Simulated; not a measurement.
# 1T-ZrSSe monolayer in a perpendicular field

Wanted: the out-of-plane response of the 1T-ZrSSe monolayer. A positive field points along +c.

Main program and level: unnamed code; plane-wave DFT, PBE-D3(BJ), built-in PAW (set soft_1); PAW set soft_1.

Report form: the programs' logs are mostly left out.

### Step 1. The structure

The cell holds 3 atoms: 1 Se, 1 Zr and 1 S. Cell: a = 3.740 Å, b = 3.740 Å, c = 37.602 Å, α = 90.0°, β = 90.0°, γ = 120.0°. Vacuum lies along c.

### Step 2. Relaxing the slab

The starting cell is a guess, so the in-plane lattice and the atoms are relaxed first, with the slab cut off from its images along the normal.

Contents of input.yaml:

```yaml
crystal:
  lattice:
    - [3.74, 0.0, 0.0]
    - [-1.87, 3.2389350102, 0.0]
    - [0.0, 0.0, 37.6022577791]
  atoms:
    - { symbol: Se, position: [0.6666666667, 0.3333333333, 0.4560896343] }
    - { symbol: Zr, position: [0.0, 0.0, 0.5032857557] }
    - { symbol: S, position: [0.3333333333, 0.6666666667, 0.5439103657] }
  periodic: [true, true, false]
kpoints:
  mp_grid: { grid: [12, 12, 1] }
hamiltonian:
  xc: pbe
  dispersion: d3bj
  pseudopotentials: { kind: paw, paw: { folder: soft_1 } }
scf:
  occupations: { method: fermi_dirac, width: 0.05 }
  convergence: { dr2_threshold: 1.0e-09 }
relax:
  f_tol: 0.004
  max_steps: 90
  cell: {}
output:
  write_potential: true
  write_density: true
  volumetric_format: npy
```

Started as:

```bash
> dft run input.yaml --threads 2 --pin off --max-ram 3072MiB --backend cpu --events-out ev --progress --plain --runs-dir out
```

Wall time 44 s (2 threads of AMD EPYC 7B13 (Zen 3), shared host); peak memory 0.73 GiB; 86 s of CPU time.

The steps of the relaxation:

```
step  energy less that of the first step (eV)  largest force component (eV/Å)  volume (Å³)
   1                                   0.0000                          1.3939       455.50
   2                                  -0.1750                          0.6569       451.35
   3                                  -0.2120                          0.0561       449.48
   4                                  -0.2131                          0.0163       447.13
   5                                  -0.2132                          0.0034       446.00
  6*                                  -0.2131                          0.0034       446.00
```

Relaxation steps marked * repeat the geometry before them on a plane-wave basis chosen anew for their cell, so energy and pressure can jump there.

Forces are held to the 6 operations that the run works with; a distortion that breaks them can't arise in this run.

```
cell as run  before  after  change
      a (Å)   3.740  3.701  -1.0 %
      b (Å)   3.740  3.701  -1.0 %
```

The atoms that moved most (Å, along periodic axes as changes of fractional coordinates times the final cell, across vacuum about the mean position):

```
atom     dx     dy      dz  length
  S3  0.000  0.000  -0.127   0.127
 Se1  0.000  0.000   0.127   0.127
```

Final coordinates:

```xyz
3
Lattice="3.7008 0.0000 0.0000 -1.8504 3.2050 0.0000 0.0000 0.0000 37.6023" Properties=species:S:1:pos:R:3
Se    1.8504    1.0683   17.2765
Zr    0.0000    0.0000   18.9248
S     0.0000    2.1367   20.3256
```

The lattice constant a goes from 3.740 to 3.701 Å.

### Step 3. Atoms held, field 0

A sawtooth potential applies the field, turning back in the middle of the vacuum. With the dipole correction the typed value is the field outside the slab. The induced dipole is small, so the SCF threshold is tight.

The cell differs from the one that the last finished run ended in (c 37.602 → 21.049 Å).

Contents of input.yaml:

```yaml
crystal:
  lattice:
    - [3.7008129325, 0.0, 0.0]
    - [-1.8504064662, 3.2049980142, 0.0]
    - [0.0, 0.0, 21.0491221046]
  atoms:
    - { symbol: Se, position: [0.6666666667, 0.3333333333, 0.4275712761] }
    - { symbol: Zr, position: [0.0, 0.0, 0.5058763627] }
    - { symbol: S, position: [0.3333333333, 0.6666666667, 0.5724287239] }
kpoints:
  mp_grid: { grid: [12, 12, 1] }
  band_path:
    path: [[0, 0, 0], [0.5, 0, 0], [0.33333333, 0.33333333, 0], [0, 0, 0]]
    npoints: 16
hamiltonian:
  xc: pbe
  dispersion: d3bj
  pseudopotentials: { kind: paw, paw: { folder: soft_1 } }
scf:
  occupations: { method: fermi_dirac, width: 0.02585 }
  convergence: { dr2_threshold: 1.0e-10 }
efield:
  axis: 3
  dipole_correction: true
  ramp_position: 0.97
  ramp_width: 0.06
  amplitude: 0
output:
  dos: { projected: true, e_range: [-6, 5] }
  write_potential: true
  write_density: true
  volumetric_format: npy
  elf: true
```

Elapsed: 8.3 s, on 2 threads; peak memory 0.56 GiB; 16 s of CPU time.

This step gave:

- dipole along the normal: 0.001995 e·Å
- gap along the path: 0.6231 eV
- smallest direct gap along the path: 1.241 eV
- step between the vacuum levels: -0.03044 eV
- ionisation energy, upper face: 5.767 eV
- electron affinity, upper face: 5.144 eV
- ionisation energy, lower face: 5.798 eV
- gap, the smaller of path and mesh: 0.6231 eV

Running mean over a fixed 2.8 Å (it still follows the layers) of the planar mean; the ramp of the sawtooth is left out. The electron's electrostatic potential energy less the Fermi level by z:

z (Å), electron's electrostatic potential energy less the Fermi level (eV) and a bar from the least value:
```
      3.0       5.50 ##############################
      3.5       5.50 ##############################
      4.0       5.50 ##############################
      4.5       5.49 ##############################
      5.0       5.49 ##############################
      5.5       5.49 ##############################
      6.0       5.46 ##############################
      6.5       5.31 ##############################
      7.0       4.69 ############################
      7.5       3.52 ##########################
      8.0       2.17 #######################
      8.5       0.41 ###################
      9.0      -2.10 ##############
      9.5      -5.06 #######
     10.0      -6.84 ###
     10.5      -7.88 #
     11.0      -8.32 
     11.5      -7.37 ##
     12.0      -4.64 ########
     12.5      -1.57 ###############
     13.0       0.86 ####################
     13.5       3.02 #########################
     14.0       4.70 ############################
     14.5       5.31 ##############################
     15.0       5.43 ##############################
     15.5       5.46 ##############################
     16.0       5.46 ##############################
     16.5       5.46 ##############################
     17.0       5.46 ##############################
     17.5       5.46 ##############################
     18.0       5.46 ##############################
```

The density of states has structure finer than the step of the table below, so its rows give means over 0.25 eV, whole bins alone (the curve runs from -6 to 2.3 eV). Peaks (eV: height): -4.260: 3.98, -3.820: 7.35, -3.630: 10.3, -3.020: 28.2, -2.910: 6.30, -1.810: 4.98, 2.190: 6.47.

The density of states by energy, zero at the Fermi level of the run, which the smearing sets inside the gap; means over each step:

energy (eV), density of states (states/eV a cell) and a bar:
```
    -5.25        0.0 
    -5.00        0.0 
    -4.75        1.2 ####
    -4.50        1.7 ######
    -4.25        2.9 ###########
    -4.00        2.0 #######
    -3.75        6.0 ######################
    -3.50        2.1 ########
    -3.25        2.8 ##########
    -3.00        8.2 ##############################
    -2.75        3.8 ##############
    -2.50        2.0 #######
    -2.25        1.5 #####
    -2.00        2.1 ########
    -1.75        3.6 #############
    -1.50        3.6 #############
    -1.25        2.6 ##########
    -1.00        1.8 ######
    -0.75        0.5 ##
    -0.50        0.3 #
    -0.25        0.0 
     0.00        0.0 
     0.25        0.1 
     0.50        1.2 ####
     0.75        1.6 ######
     1.00        2.8 ##########
     1.25        2.0 #######
     1.50        1.3 #####
     1.75        1.5 #####
     2.00        2.3 ########
```

Projected DOS per atom over height of the atomic layer and energy from the Fermi level. Layers: Se Zr S from below.

Ten even steps from '_' (0.00 states/eV) to '@' (2.45 states/eV), each cell a mean:
```
..%%..
..==__
__==__
..%%__
__==__
______
______
______
::__..
**..--
%%..==
++..::
--....
++==##
--**@@
++--**
----==
::--++
....::
______
______
______
```
Columns: height of the atomic layer (Å) from 9 to 12.0 (not evenly spaced); rows upwards: energy from the Fermi level (eV) from -5.96 to 2.32.

Electronic bands along the path, in eV, zero at the Fermi level of the run, which the smearing sets inside the gap:

```
  point  band 14  band 15  band 16  band 17  band 18  band 19  band 20  band 21
      Γ    -3.17    -1.54    -0.30    -0.30     0.94     0.94     1.68     4.41
halfway    -2.98    -2.80    -1.21    -1.15     0.69     2.10     2.35     3.73
      M    -3.03    -2.96    -1.83    -1.32     0.32     2.59     2.92     4.72
halfway    -3.01    -2.75    -2.29    -1.88     1.06     2.48     2.64     4.17
      K    -3.70    -2.58    -2.36    -2.29     1.72     2.18     2.43     4.32
halfway    -3.26    -2.65    -1.89    -1.16     1.23     1.66     2.70     3.73
      Γ    -3.17    -1.54    -0.30    -0.30     0.94     0.94     1.68     4.41
```

Valence density in the ca plane at fractional y = 0.000, with atoms of Zr within 0.2 Å of it. It is the smooth field of the valence electrons, not physical close to the nuclei.

Values in e/Å³, 6 rows by 16 columns, each cell a mean:
```
0.0 0.0 0.0 0.0 0.0 0.1 0.6 3.3 0.8 0.0 0.0 0.0 0.0 0.0 0.0 0.0
0.0 0.0 0.0 0.0 0.0 0.2 0.3 0.6 0.3 0.1 0.0 0.0 0.0 0.0 0.0 0.0
0.0 0.0 0.0 0.0 0.0 0.3 0.3 0.2 0.3 0.2 0.0 0.0 0.0 0.0 0.0 0.0
0.0 0.0 0.0 0.0 0.0 0.2 0.3 0.2 0.3 0.2 0.0 0.0 0.0 0.0 0.0 0.0
0.0 0.0 0.0 0.0 0.0 0.1 0.3 1.3 0.4 0.1 0.0 0.0 0.0 0.0 0.0 0.0
0.0 0.0 0.0 0.0 0.0 0.1 0.8 3.8 1.0 0.0 0.0 0.0 0.0 0.0 0.0 0.0
```
Columns run along c (16.0 Å, from fractional 0.16 to 0.92 of the cell), rows up along a (3.7 Å). Atoms in or near the plane, at fractional coordinates: Zr at (0.51, 0.00).

Electrostatic potential energy in the ca plane at fractional y = 0.000, with atoms of Zr within 0.2 Å of it. With pseudopotentials it is smooth inside the atoms' cores, unlike the true potential.

Ten even steps from '0' (-41 eV) to '9' (4 eV), each cell a mean:
```
99999999999999999999872000048999999999999999
99999999999999999999985100268999999999999999
99999999999999999999887655788999999999999999
99999999999999999998888888888899999999999999
99999999999999999988788999888899999999999999
99999999999999999998888888888899999999999999
99999999999999999999888777788999999999999999
99999999999999999999986422578999999999999999
99999999999999999999973000058999999999999999
99999999999999999999871000047999999999999999
```
Columns run along c (16.0 Å, from fractional 0.09 to 0.85 of the cell; values clipped at the 3rd and 97th percentile), rows up along a (3.7 Å). Atoms in or near the plane, at fractional coordinates: Zr at (0.51, 0.00).

ELF in the ca plane at fractional y = 0.000, with atoms of Zr within 0.2 Å of it. It is the smooth field of the valence electrons, not physical close to the nuclei.

Ten even steps from '0' (0.00) to '9' (0.79), each cell a mean:
```
00000000000000011169688300000000000000000000
00000000000001233238985223210000000000000000
00000000000024677632332477531000000000000000
00000000000247899862125899853100000000000000
00000000001368999974247999974100000000000000
00000000001257999973236999863100000000000000
00000000000135788742123688742000000000000000
00000000000012455325763245310000000000000000
00000000000000122159898211100000000000000000
00000000000000000178369300000000000000000000
```
Columns run along c (16.0 Å, from fractional 0.16 to 0.92 of the cell), rows up along a (3.7 Å). Atoms in or near the plane, at fractional coordinates: Zr at (0.51, 0.00).

The gap is 0.62 eV, with the valence edge 5.77 eV and the conduction edge 5.14 eV under the upper vacuum level.

### Step 4. Single point, field 0.1 V/Å

input.yaml, as its differences from that of step 3:

```diff
@@ -24,7 +24,6 @@
   dipole_correction: true
-  ramp_position: 0.97
-  ramp_width: 0.06
-  amplitude: 0
+  ramp_position: 0.9406
+  ramp_width: 0.1116
+  amplitude: 0.1
 output:
-  dos: { projected: true, e_range: [-6, 5] }
   write_potential: true
@@ -32,2 +31 @@
   volumetric_format: npy
-  elf: true
```

It took 8.6 s on 2 threads; peak memory 0.49 GiB.

The dipole is 0.0347 e·Å, 0.0327 e·Å from its value without field, and the gap 0.628 eV.

### Step 5. Atoms held, field -0.1 V/Å

input.yaml, as its differences from that of step 4:

```diff
@@ -26,3 +26,3 @@
   ramp_width: 0.1116
-  amplitude: 0.1
+  amplitude: -0.1
 output:
```

The job ended after 8.1 s (2 threads; peak memory 0.5 GiB; 16 s of CPU time).

The dipole is -0.0307 e·Å, -0.0327 e·Å from its value without field, and the gap 0.618 eV.

### Step 6. Response, atoms held

This step: plane-wave DFT, PBE-D3(BJ), built-in PAW (set soft_1); response to a field along the normal, atoms held; PAW set soft_1.

The dipoles give the slope, and the difference of two potentials shows where the field is screened.

This step gave:

```
equivalent conductor thickness p/(ε₀AE) : 4.993 Å
distance between the outer atoms        : 3.049 Å
```

Table of dipole of the cell by applied field:

```
applied field (V/Å)  dipole of the cell (e·Å)
            -0.1000                   -0.0307
             0.0000                   0.00200
             0.1000                    0.0347
```

Local field over the applied field, running mean. From the potentials at -0.1 and 0.1 V/Å; running mean over 2.5 Å. Table of local field over applied field by z:

```
z (Å)  local field over applied field
 4.09                           1.000
 4.39                           0.999
 4.82                           0.998
 5.12                           0.995
 5.55                           0.988
 5.85                           0.977
 6.14                           0.959
 6.58                           0.905
 6.87                           0.844
 7.16                           0.763
 7.60                           0.615
 7.89                           0.511
 8.33                           0.354
 8.62                           0.256
 8.92                           0.173
 9.36                          0.0929
 9.65                          0.0675
 9.94                          0.0558
10.38                          0.0494
10.67                          0.0523
11.11                          0.0695
11.40                          0.0908
11.69                           0.126
12.13                           0.218
12.42                           0.302
12.72                           0.400
13.16                           0.555
13.45                           0.658
13.89                           0.801
14.18                           0.875
14.47                           0.927
14.91                           0.970
15.20                           0.984
15.49                           0.992
15.93                           0.997
16.23                           0.999
16.66                           1.000
16.96                           1.000
```

Electrons, planar mean, per unit field. The induced electron density by z:

```
z (Å)  induced electron density (e/Å³ per V/Å)
 4.09                                   1.6e-6
 4.39                                   3.3e-6
 4.82                                   9.4e-6
 5.12                                   1.9e-5
 5.55                                   5.2e-5
 5.85                                   1.0e-4
 6.14                                   1.9e-4
 6.58                                   4.7e-4
 6.87                                   8.4e-4
 7.16                                  0.00144
 7.60                                  0.00279
 7.89                                  0.00359
 8.33                                  0.00293
 8.62                                  0.00146
 8.92                                   7.6e-4
 9.36                                   6.4e-4
 9.65                                   2.6e-4
 9.94                                  -6.5e-4
10.38                                  -5.5e-4
10.67                                   9.7e-5
11.11                                   4.7e-4
11.40                                   6.1e-5
11.69                                  -4.8e-4
12.13                                  -7.2e-4
12.42                                 -0.00198
12.72                                 -0.00346
13.16                                 -0.00342
13.45                                 -0.00244
13.89                                 -0.00115
14.18                                  -6.4e-4
14.47                                  -3.5e-4
14.91                                  -1.3e-4
15.20                                  -6.6e-5
15.49                                  -3.3e-5
15.93                                  -1.1e-5
16.23                                  -5.5e-6
16.66                                  -1.8e-6
16.96                                  -8.8e-7
```

The smaller of the gaps on the path and on the k-mesh, counted as 0 under 0.03 eV. Table of gap by applied field:

```
applied field (V/Å)  gap (eV)
            -0.1000     0.618
             0.0000     0.623
             0.1000     0.628
```

By hand: between -0.1 and 0.1 V/Å the dipole changes by 0.06545 e·Å, a slope of 0.3273 e·Å²/V. A perfect conductor of thickness t has p = ε₀AEt, so t = 180.95 × 0.3273 / 11.861 = 4.99 Å (e/ε₀ = 180.95 V·Å, A in Å²).

The induced dipole is that of a conductor 4.99 Å thick.

### Step 7. What came out

```yaml
gap_without_field: 0.623 eV
ionisation_energy_upper_face: 5.77 eV
electron_affinity_upper_face: 5.14 eV
step_between_the_vacuum_levels: -0.0304 eV
equivalent_conductor_thickness_atoms_held: 4.99 Å
```

What this shows: The induced dipole equals that of a perfect conductor 4.99 Å thick, while the outer atoms lie 3.05 Å apart; an out-of-plane ε follows only once a thickness t is chosen, by 1 − 1/ε = 4.99 Å / t. The two faces differ: the vacuum level above lies 0.03 eV lower than the one below. The gap stays within 0.01 eV of 0.62 eV over the fields run, up to 0.1 V/Å in size. Semilocal functionals give gaps that are too small, and excitons are not included. Spin-orbit coupling is left out.

[Logs are printed without paths, hosts, clocks, repeated set-up lines and the standing remarks that a program may print on its own settings, such as how far it seeks lower states.]

[Hosts, paths, dates, database ids (printed as entryN), source tags and the programs' standing remarks are cut or masked in the printed files.]

[Maps of the electrostatic potential energy from the program leave out the sawtooth potential of an applied field or a dipole correction, so their vacuum need not be flat; planar profiles and work functions include it.]

[The density of states shown here was stored with 400 of the rows of the run's finer table, so its peaks can read low, often by over a quarter, or be missed, and its means over a window can be off by a tenth or more.]
